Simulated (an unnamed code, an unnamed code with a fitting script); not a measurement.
## KMgH3 (Pm-3m): converging an RPA energy

Aim: see which settings move the RPA energy of KMgH3 (Pm-3m), and what they cost.

Main program and level: unnamed code; EXX+RPA on LDA, plane waves, norm-conserving pseudopotentials.

### Step 1. Set-up

Symmetry: Pm-3m, No. 221, cubic system. The conventional cell has a = 4.025 Å, b = 4.025 Å, c = 4.025 Å, α = 90.00°, β = 90.00°, γ = 90.00°. K has 12 H at 2.85 Å nearest. Nearest to Mg lie 6 H at 2.01 Å. Nearest to H lie 2 Mg at 2.01 Å and 8 H at 2.85 Å and 4 K at 2.85 Å. Farther neighbours are not listed.

The cell and positions come from the Crystallography Open Database and are kept as given unless a step says otherwise. The program's search for lower electronic states was switched off, so nothing shows that the state found is the lowest.

### Step 2. Base settings, 3×3×3 mesh, cutoffs to 160 eV, 299 empty bands

The RPA correlation energy is summed at several response cutoffs, since it converges slowly from above.

Input file input.yaml:

```yaml
crystal:
  lattice:
    - [4.025, 0.0, 0.0]
    - [0.0, 4.025, 0.0]
    - [0.0, 0.0, 4.025]
  atoms:
    - { symbol: K, position: [0.0, 0.0, 0.0] }
    - { symbol: Mg, position: [0.5, 0.5, 0.5] }
    - { symbol: H, position: [0.0, 0.5, 0.5] }
    - { symbol: H, position: [0.5, 0.0, 0.5] }
    - { symbol: H, position: [0.5, 0.5, 0.0] }
kpoints:
  mp_grid: { grid: [3, 3, 3] }
hamiltonian:
  xc: lda
  pseudopotentials: { kind: nc, xc_functional: pbe }
scf:
  occupations: { method: fixed }
  lower_state_search: "off"
  convergence: { dr2_threshold: 1.0e-09 }
output:
  rpa_energy:
    ecut_chi_ladder: [96, 112, 128, 144, 160]
    long_wavelength: optical_limit
    n_empty_bands: 299
basis:
  ecutwfc: 1142.878222
  xc_grid: 3
```

Started as:

```sh
> dft run input.yaml --threads 16 --pin off --max-ram 27648MiB --backend cpu --events-out ev --progress --plain --runs-dir out
```

Output:

```text
Engine: dft, aarch64-unknown-linux-gnu
Pseudopotentials: kind: nc
Pseudopotential: K, nc, valence charge 9, recommended cutoff 850 eV (normal), K.nc.paw
Pseudopotential: Mg, nc, valence charge 10, recommended cutoff 1142.878222 eV (normal), Mg.nc.paw
Pseudopotential: H, nc, valence charge 1, recommended cutoff 979.609905 eV (normal), H.nc.paw
Functional definition: SPW92
  exchange = slater_x
  correlation = pw_c
Crystal: 5 atoms, lattice volume = 65.208 Å³
Basis set: ecut = 1142.878222 eV, 5743 PW (Γ), exchange–correlation on 135×135×135 points (27 copies of the dense FFT grid, shifted against one another)
Bands: 16, of which v1, the nominal top of the filled ones, is band 11 counted from 1 (10 counted from 0)
Symmetry: 48 space group operations
Space group: Pm-3m (ITA 221), of the structure as read, at distance tolerance 4.0e-5 Å
k-points: 4 of 27
Non-local potential: K, projectors of the file, l = 0: 2, l = 1: 2, l = 2: 2
Non-local potential: Mg, projectors of the file, l = 0: 2, l = 1: 2
Non-local potential: H, projectors of the file, l = 0: 2, l = 1: 1
Initial density: superposition of atomic densities (chi_scale 0.1, normalization cell, long waves kept (reshape's long-wave potential 0.00 eV rms))
Initial wavefunctions: pseudopotential atomic-orbital guess
Functional: x = slater, c = lda
SCF iter   1: F=—  HF=-2426.120458 eV  |F-HF|=—  |Δ(HF+E_count)|=         —  Δρ=6.19e-2  dr2=2.18e0  ethr=3.10e-3  ⟨swp⟩=4.8  Hψ=313  notcnv=0  defer=7
preconditioner: auto → Resta (q_TF=auto, 2.276 Å⁻¹)  ε∞=2.4  [insulator: Δε(μ)=4.347 eV  Ē_g=13.525 eV  n_scr=18 (ndim 8)  ℏωp=15.9 eV  f_vac=0.000  ε∞_Penn≈2.4]
SCF iter   2: F=—  HF=-2425.382351 eV  |F-HF|=—  |Δ(HF+E_count)|=   7.38e-1  Δρ=2.34e-2  dr2=4.11e-1  ethr=3.10e-3  ⟨swp⟩=3.2  Hψ=131  notcnv=0  defer=11
SCF iter   3: F=—  HF=-2425.222178 eV  |F-HF|=—  |Δ(HF+E_count)|=   1.60e-1  Δρ=4.09e-3  dr2=4.65e-3  ethr=1.87e-3  ⟨swp⟩=2.8  Hψ=90  notcnv=0  defer=8
SCF iter   4: F=—  HF=-2425.223793 eV  |F-HF|=—  |Δ(HF+E_count)|=   1.62e-3  Δρ=8.54e-4  dr2=1.44e-4  ethr=2.11e-5  ⟨swp⟩=2.8  Hψ=118  notcnv=0  defer=11
SCF iter   5: F=—  HF=-2425.223763 eV  |F-HF|=—  |Δ(HF+E_count)|=   3.04e-5  Δρ=8.77e-5  dr2=1.45e-6  ethr=6.54e-7  ⟨swp⟩=3.0  Hψ=104  notcnv=0  defer=11
SCF iter   6: F=—  HF=-2425.223764 eV  |F-HF|=—  |Δ(HF+E_count)|=   1.00e-6  Δρ=1.32e-5  dr2=6.45e-8  ethr=6.61e-9  ⟨swp⟩=2.2  Hψ=86  notcnv=0  defer=10
SCF iter   7: F=—  HF=-2425.223764 eV  |F-HF|=—  |Δ(HF+E_count)|=   2.40e-8  Δρ=2.25e-6  dr2=2.12e-9  ethr=2.93e-10  ⟨swp⟩=2.8  Hψ=114  notcnv=0  defer=10
SCF iter   8: F=-2425.223764 eV  HF=-2425.223764 eV  |F-HF|=1.86e-11  |Δ(HF+E_count)|=   1.38e-9  Δρ=3.95e-7  dr2=6.87e-11  ethr=4.55e-12  ⟨swp⟩=10.8  Hψ=350  notcnv=0
SCF 1 converged in 8 iterations: F = -2425.223764 eV  dr2 = 6.87e-11
NSCF: frozen V_eff on 4 k-points
EXX+RPA screening: q 1/4 (q-point 3)
EXX+RPA screening: q 2/4 (q-point 4)
EXX+RPA screening: q 3/4 (q-point 2)
EXX+RPA screening: q 4/4 (q-point 1)
NSCF: frozen V_eff on 1 k-points
NSCF: frozen V_eff on 1 k-points
[...]
SCF converged after 8 iterations
Free energy (F): -2425.223764 eV
Harris-Foulkes:  -2425.223764 eV  (|F-HF|=1.86e-11)
Internal energy: -2425.223764 eV  (E = F + TS)
E sigma→0 (E₀):  -2425.223764 eV
Fermi energy:    2.883459 eV
--- Per-component energies (eV) ---
  E_band       = -471.592853
  E_kinetic    = 1234.358242
  E_local      = -2420.811661  (includes V_loc(G=0)·N_el)
  E_nonlocal   = -418.780499
  E_hartree    = 798.062615
  E_xc         = -353.176081
  E_vxc        = -462.484049  (∫ρ·V_xc dr)
  E_ewald      = -1264.876380
  E_smearing   = -0.000000  (= −TS)
  E_closure    = -0.000000  (closes the sum)
  Σ components = -2425.223764   (vs F -2425.223764, Δ=0.00e0)
--- Band table (eV) ---
[... rows of the band table ...]
--- EXX+RPA: 3×3×3 mesh (4 irreducible q, 35/108 k–q pairs), 310 bands' worth read of 315 solved (the sum completed by the states above those read; Γ's head and wings end at those read), 11 occupied, 12 to 13 frequency nodes, the response taken to reach 992.5 eV, pair-density box ratio 4, q→0 included in E_x (Coulomb truncated on the Wigner–Seitz cell) and E_c (k·p head, wings) ---
  smallest occupied→empty transition 3.322e0 eV, smallest direct gap 4.935e0 eV
  indirect gap at most 3.322e0 eV, over 4 k-points of the mesh
  bands read: the sum over 310 bands ends inside a degenerate multiplet in 1 slot, whose members it reads at an even weight; the widest, k=1: bands 310 to 311 (counted from 1) at 1/2 each
  E_x                     =      -343.738771 eV
  E_xc[n_v+n_c], E_xc[n_v] =      -353.176082, -352.192335 eV (parent functional, the pass's orbitals; any nonlocal part keeps n_c)
  E_c ladder  E_cut^χ (eV)   ⟨N_G⟩      E_cut^sphere (eV)      E_c (eV)
                   96.00      140.4             96.52        -16.554214
                  112.00      175.1            111.85        -17.837620
                  128.00      212.7            127.31        -18.976513
                  144.00      256.7            144.32        -20.077327
                  160.00      304.3            161.66        -21.061924
  E_c(E_cut→∞)            =       -24.659115 ± 0.393529 eV  (E_cut^-3/2 fit over 5 rungs)
  S(q), 3 of 3 wave vectors   |q| (1/Å)       S_0(q)   S_0 (bands read)   S_RPA(q)   (top rung; structure_factors; the frequency nodes sum S_0 to within 1.9e-7)
    ( 0.0000,  0.0000,  0.3333)    0.52035     0.049997           0.049390   0.028780
    ( 0.0000,  0.3333,  0.3333)    0.73588     0.090659           0.089436   0.055557
    ( 0.3333,  0.3333,  0.3333)    0.90127     0.124887           0.123038   0.080389
  core–valence xc dropped  : E_EXX =     -2415.786453 eV   E_EXX+RPA =     -2440.445568 eV
  core–valence xc semilocal: E_EXX =     -2416.770200 eV   E_EXX+RPA =     -2441.429315 eV
```

Wall time 38 s (16 threads of Arm Neoverse V2, shared host); peak memory 1.5 GiB; 83 s of CPU time.

Reading the cycles: dr2 is the Hartree energy of the density residual (eV), the measure of convergence; HF is the Harris–Foulkes estimate of the energy, which meets the free energy F at convergence.

This step gave:

* exact exchange energy: -343.7388 eV
* RPA correlation energy: -24.66 eV

Extrapolated from these cutoffs, the correlation energy is -4.93 eV per atom (fit error 0.08); such a limit moves with the range of cutoffs.

RPA ladder, by row:

```
response cutoff (eV)  mean plane waves  sphere-equivalent cutoff (eV)  correlation energy (eV)
                  96             140.4                          96.52                   -16.55
                 112             175.1                          111.8                   -17.84
                 128             212.7                          127.3                   -18.98
                 144             256.7                          144.3                   -20.08
                 160             304.3                          161.7                   -21.06
```

### Step 3. Base settings, 3×3×3 mesh, cutoffs to 160 eV, 314 empty bands, volume +5 %

The cell differs from the one that the last finished run ended in (a 4.025 → 4.091 Å, b 4.025 → 4.091 Å, c 4.025 → 4.091 Å).

Edit input.yaml of step 2 so:

```diff
@@ -2,5 +2,5 @@
   lattice:
-    - [4.025, 0.0, 0.0]
-    - [0.0, 4.025, 0.0]
-    - [0.0, 0.0, 4.025]
+    - [4.0909953362, 0.0, 0.0]
+    - [0.0, 4.0909953362, 0.0]
+    - [0.0, 0.0, 4.0909953362]
   atoms:
@@ -24,3 +24,3 @@
     long_wavelength: optical_limit
-    n_empty_bands: 299
+    n_empty_bands: 314
 basis:
```

Output:

```text
[...]
Crystal: 5 atoms, lattice volume = 68.468 Å³
Basis set: ecut = 1142.878222 eV, 6031 PW (Γ), exchange–correlation on 144×144×144 points (27 copies of the dense FFT grid, shifted against one another)
Bands: 16, of which v1, the nominal top of the filled ones, is band 11 counted from 1 (10 counted from 0)
Symmetry: 48 space group operations
[...]
k-points: 4 of 27
[...]
E_c(E_cut→∞)            =       -24.454294 ± 0.388479 eV  (E_cut^-3/2 fit over 5 rungs)
[...]
( 0.0000,  0.0000,  0.3333)    0.51195     0.049220           0.048642   0.028355
    ( 0.0000,  0.3333,  0.3333)    0.72401     0.089297           0.088133   0.054741
    ( 0.3333,  0.3333,  0.3333)    0.88673     0.123064           0.121306   0.079219
  core–valence xc dropped  : E_EXX =     -2415.815056 eV   E_EXX+RPA =     -2440.269351 eV
  core–valence xc semilocal: E_EXX =     -2416.798740 eV   E_EXX+RPA =     -2441.253035 eV
[key lines of the parts left out:]
SCF converged after 8 iterations
Free energy (F): -2425.151218 eV
Fermi energy:    2.555083 eV
```

It took 36 s on 16 threads; peak memory 1.6 GiB.

This step gave:

```yaml
exact_exchange_energy: -343.1588 eV
rpa_correlation_energy: -24.45 eV
```

Extrapolated from these cutoffs, the correlation energy is -4.89 eV per atom (fit error 0.08); such a limit moves with the range of cutoffs.

RPA ladder, by row:

```
response cutoff (eV)  mean plane waves  sphere-equivalent cutoff (eV)  correlation energy (eV)
                  96             144.9                          95.39                   -16.39
                 112             183.1                          111.5                   -17.75
                 128             223.8                          127.5                   -18.92
                 144             264.9                          142.7                   -19.91
                 160             311.4                          158.9                   -20.85
```

### Step 4. Response cutoff, 3×3×3 mesh, cutoffs to 90 eV, 126 empty bands

input.yaml, the sections that differ from step 3:

```yaml
crystal:
  lattice:
    - [4.025, 0.0, 0.0]
    - [0.0, 4.025, 0.0]
    - [0.0, 0.0, 4.025]
  atoms:
    - { symbol: K, position: [0.0, 0.0, 0.0] }
    - { symbol: Mg, position: [0.5, 0.5, 0.5] }
    - { symbol: H, position: [0.0, 0.5, 0.5] }
    - { symbol: H, position: [0.5, 0.0, 0.5] }
    - { symbol: H, position: [0.5, 0.5, 0.0] }
output:
  rpa_energy:
    ecut_chi_ladder: [54, 63, 72, 81, 90]
    long_wavelength: optical_limit
    n_empty_bands: 126
# kpoints, hamiltonian, scf, basis: as in step 3
```

Output:

```text
[...]
Crystal: 5 atoms, lattice volume = 65.208 Å³
Basis set: ecut = 1142.878222 eV, 5743 PW (Γ), exchange–correlation on 135×135×135 points (27 copies of the dense FFT grid, shifted against one another)
Bands: 16, of which v1, the nominal top of the filled ones, is band 11 counted from 1 (10 counted from 0)
Symmetry: 48 space group operations
[...]
k-points: 4 of 27
[...]
E_c(E_cut→∞)            =       -19.277300 ± 0.406851 eV  (E_cut^-3/2 fit over 5 rungs)
[...]
( 0.0000,  0.0000,  0.3333)    0.52035     0.049997           0.048603   0.028837
    ( 0.0000,  0.3333,  0.3333)    0.73588     0.090659           0.087845   0.055691
    ( 0.3333,  0.3333,  0.3333)    0.90127     0.124887           0.120624   0.080636
  core–valence xc dropped  : E_EXX =     -2415.786453 eV   E_EXX+RPA =     -2435.063754 eV
  core–valence xc semilocal: E_EXX =     -2416.770200 eV   E_EXX+RPA =     -2436.047501 eV
[key lines of the parts left out:]
SCF converged after 8 iterations
Free energy (F): -2425.223764 eV
Fermi energy:    2.883459 eV
```

The job ended after 15 s (16 threads; peak memory 0.64 GiB).

This step gave:

```yaml
exact_exchange_energy: -343.7388 eV
rpa_correlation_energy: -19.28 eV
```

Extrapolated from these cutoffs, the correlation energy is -3.86 eV per atom (fit error 0.08); such a limit moves with the range of cutoffs.

### Step 5. Response cutoff, 3×3×3 mesh, cutoffs to 90 eV, 132 empty bands, volume +5 %

Edit input.yaml of step 4 so:

```diff
@@ -2,5 +2,5 @@
   lattice:
-    - [4.025, 0.0, 0.0]
-    - [0.0, 4.025, 0.0]
-    - [0.0, 0.0, 4.025]
+    - [4.0909953362, 0.0, 0.0]
+    - [0.0, 4.0909953362, 0.0]
+    - [0.0, 0.0, 4.0909953362]
   atoms:
@@ -24,3 +24,3 @@
     long_wavelength: optical_limit
-    n_empty_bands: 126
+    n_empty_bands: 132
 basis:
```

Output:

```text
[...]
Crystal: 5 atoms, lattice volume = 68.468 Å³
Basis set: ecut = 1142.878222 eV, 6031 PW (Γ), exchange–correlation on 144×144×144 points (27 copies of the dense FFT grid, shifted against one another)
Bands: 16, of which v1, the nominal top of the filled ones, is band 11 counted from 1 (10 counted from 0)
Symmetry: 48 space group operations
[...]
k-points: 4 of 27
[...]
E_c(E_cut→∞)            =       -19.473587 ± 0.411228 eV  (E_cut^-3/2 fit over 5 rungs)
[...]
( 0.0000,  0.0000,  0.3333)    0.51195     0.049220           0.047884   0.028411
    ( 0.0000,  0.3333,  0.3333)    0.72401     0.089297           0.086602   0.054866
    ( 0.3333,  0.3333,  0.3333)    0.88673     0.123064           0.118984   0.079447
  core–valence xc dropped  : E_EXX =     -2415.815056 eV   E_EXX+RPA =     -2435.288643 eV
  core–valence xc semilocal: E_EXX =     -2416.798740 eV   E_EXX+RPA =     -2436.272327 eV
[key lines of the parts left out:]
SCF converged after 8 iterations
Free energy (F): -2425.151218 eV
Fermi energy:    2.555083 eV
```

Run time: 15 s. Hardware: 16 threads; peak memory 0.7 GiB.

Numbers from this step:

* exact exchange energy: -343.1588 eV
* RPA correlation energy: -19.47 eV

Extrapolated from these cutoffs, the correlation energy is -3.89 eV per atom (fit error 0.08); such a limit moves with the range of cutoffs.

### Step 6. Response cutoff, 3×3×3 mesh, cutoffs to 240 eV, 550 empty bands

input.yaml, the sections that differ from step 5:

```yaml
crystal:
  lattice:
    - [4.025, 0.0, 0.0]
    - [0.0, 4.025, 0.0]
    - [0.0, 0.0, 4.025]
  atoms:
    - { symbol: K, position: [0.0, 0.0, 0.0] }
    - { symbol: Mg, position: [0.5, 0.5, 0.5] }
    - { symbol: H, position: [0.0, 0.5, 0.5] }
    - { symbol: H, position: [0.5, 0.0, 0.5] }
    - { symbol: H, position: [0.5, 0.5, 0.0] }
output:
  rpa_energy:
    ecut_chi_ladder: [144, 168, 192, 216, 240]
    long_wavelength: optical_limit
    n_empty_bands: 550
# kpoints, hamiltonian, scf, basis: as in step 5
```

Output:

```text
[...]
Crystal: 5 atoms, lattice volume = 65.208 Å³
Basis set: ecut = 1142.878222 eV, 5743 PW (Γ), exchange–correlation on 135×135×135 points (27 copies of the dense FFT grid, shifted against one another)
Bands: 16, of which v1, the nominal top of the filled ones, is band 11 counted from 1 (10 counted from 0)
Symmetry: 48 space group operations
[...]
k-points: 4 of 27
[...]
E_c(E_cut→∞)            =       -27.783379 ± 0.288668 eV  (E_cut^-3/2 fit over 5 rungs)
[...]
( 0.0000,  0.0000,  0.3333)    0.52035     0.049997           0.049709   0.028759
    ( 0.0000,  0.3333,  0.3333)    0.73588     0.090659           0.090078   0.055515
    ( 0.3333,  0.3333,  0.3333)    0.90127     0.124887           0.124010   0.080330
  core–valence xc dropped  : E_EXX =     -2415.786453 eV   E_EXX+RPA =     -2443.569832 eV
  core–valence xc semilocal: E_EXX =     -2416.770200 eV   E_EXX+RPA =     -2444.553579 eV
[key lines of the parts left out:]
SCF converged after 8 iterations
Free energy (F): -2425.223764 eV
Fermi energy:    2.883459 eV
```

It took 97 s on 16 threads; peak memory 2.8 GiB; 3.8 min of CPU time.

This step gave:

```yaml
exact_exchange_energy: -343.7388 eV
rpa_correlation_energy: -27.78 eV
```

Extrapolated from these cutoffs, the correlation energy is -5.56 eV per atom (fit error 0.06); such a limit moves with the range of cutoffs.

### Step 7. Response cutoff, 3×3×3 mesh, cutoffs to 240 eV, 578 empty bands, volume +5 %

Edit input.yaml of step 6 so:

```diff
@@ -2,5 +2,5 @@
   lattice:
-    - [4.025, 0.0, 0.0]
-    - [0.0, 4.025, 0.0]
-    - [0.0, 0.0, 4.025]
+    - [4.0909953362, 0.0, 0.0]
+    - [0.0, 4.0909953362, 0.0]
+    - [0.0, 0.0, 4.0909953362]
   atoms:
@@ -24,3 +24,3 @@
     long_wavelength: optical_limit
-    n_empty_bands: 550
+    n_empty_bands: 578
 basis:
```

Output:

```text
[...]
Crystal: 5 atoms, lattice volume = 68.468 Å³
Basis set: ecut = 1142.878222 eV, 6031 PW (Γ), exchange–correlation on 144×144×144 points (27 copies of the dense FFT grid, shifted against one another)
Bands: 16, of which v1, the nominal top of the filled ones, is band 11 counted from 1 (10 counted from 0)
Symmetry: 48 space group operations
[...]
k-points: 4 of 27
[...]
E_c(E_cut→∞)            =       -27.661660 ± 0.306816 eV  (E_cut^-3/2 fit over 5 rungs)
[...]
( 0.0000,  0.0000,  0.3333)    0.51195     0.049220           0.048940   0.028333
    ( 0.0000,  0.3333,  0.3333)    0.72401     0.089297           0.088735   0.054699
    ( 0.3333,  0.3333,  0.3333)    0.88673     0.123064           0.122215   0.079151
  core–valence xc dropped  : E_EXX =     -2415.815056 eV   E_EXX+RPA =     -2443.476716 eV
  core–valence xc semilocal: E_EXX =     -2416.798740 eV   E_EXX+RPA =     -2444.460400 eV
[key lines of the parts left out:]
SCF converged after 8 iterations
Free energy (F): -2425.151218 eV
Fermi energy:    2.555083 eV
```

Run time: 96 s. Hardware: 16 threads; peak memory 3.1 GiB; 4.2 min of CPU time.

Numbers from this step:

```
exact exchange energy  : -343.1588 eV
RPA correlation energy : -27.66 eV
```

Extrapolated from these cutoffs, the correlation energy is -5.53 eV per atom (fit error 0.06); such a limit moves with the range of cutoffs.

### Step 8. Bands, 3×3×3 mesh, cutoffs to 160 eV, 26 empty bands

input.yaml, the sections that differ from step 7:

```yaml
crystal:
  lattice:
    - [4.025, 0.0, 0.0]
    - [0.0, 4.025, 0.0]
    - [0.0, 0.0, 4.025]
  atoms:
    - { symbol: K, position: [0.0, 0.0, 0.0] }
    - { symbol: Mg, position: [0.5, 0.5, 0.5] }
    - { symbol: H, position: [0.0, 0.5, 0.5] }
    - { symbol: H, position: [0.5, 0.0, 0.5] }
    - { symbol: H, position: [0.5, 0.5, 0.0] }
output:
  rpa_energy:
    ecut_chi_ladder: [96, 112, 128, 144, 160]
    long_wavelength: optical_limit
    n_empty_bands: 26
# kpoints, hamiltonian, scf, basis: as in step 7
```

Output:

```text
[...]
Crystal: 5 atoms, lattice volume = 65.208 Å³
Basis set: ecut = 1142.878222 eV, 5743 PW (Γ), exchange–correlation on 135×135×135 points (27 copies of the dense FFT grid, shifted against one another)
Bands: 16, of which v1, the nominal top of the filled ones, is band 11 counted from 1 (10 counted from 0)
Symmetry: 48 space group operations
[...]
k-points: 4 of 27
[...]
E_c(E_cut→∞)            =       -24.781549 ± 0.393008 eV  (E_cut^-3/2 fit over 5 rungs)
[...]
( 0.0000,  0.0000,  0.3333)    0.52035     0.049997           0.045892   0.028772
    ( 0.0000,  0.3333,  0.3333)    0.73588     0.090659           0.082142   0.055540
    ( 0.3333,  0.3333,  0.3333)    0.90127     0.124887           0.111605   0.080364
  core–valence xc dropped  : E_EXX =     -2415.786453 eV   E_EXX+RPA =     -2440.568002 eV
  core–valence xc semilocal: E_EXX =     -2416.770200 eV   E_EXX+RPA =     -2441.551749 eV
[key lines of the parts left out:]
SCF converged after 8 iterations
Free energy (F): -2425.223764 eV
Fermi energy:    2.883459 eV
```

Elapsed: 16 s, on 16 threads; peak memory 0.44 GiB; 21 s of CPU time.

Numbers from this step:

* exact exchange energy: -343.7388 eV
* RPA correlation energy: -24.78 eV

Extrapolated from these cutoffs, the correlation energy is -4.96 eV per atom (fit error 0.08); such a limit moves with the range of cutoffs.

(Part 1 of 4 ends here.)

[Paths, hosts, dates, memory and timing lines, banners, echoed tables and standing remarks are left out of the program output.]

[Logs are printed without paths, hosts, clocks, repeated set-up lines and the standing remarks that a program may print on its own settings, such as how far it seeks lower states.]

[Runs of the session that timed out or met a known fault of the program may be left out.]

[Hosts, paths, dates, database ids (printed as entryN), source tags and the programs' standing remarks are cut or masked in the printed files.]
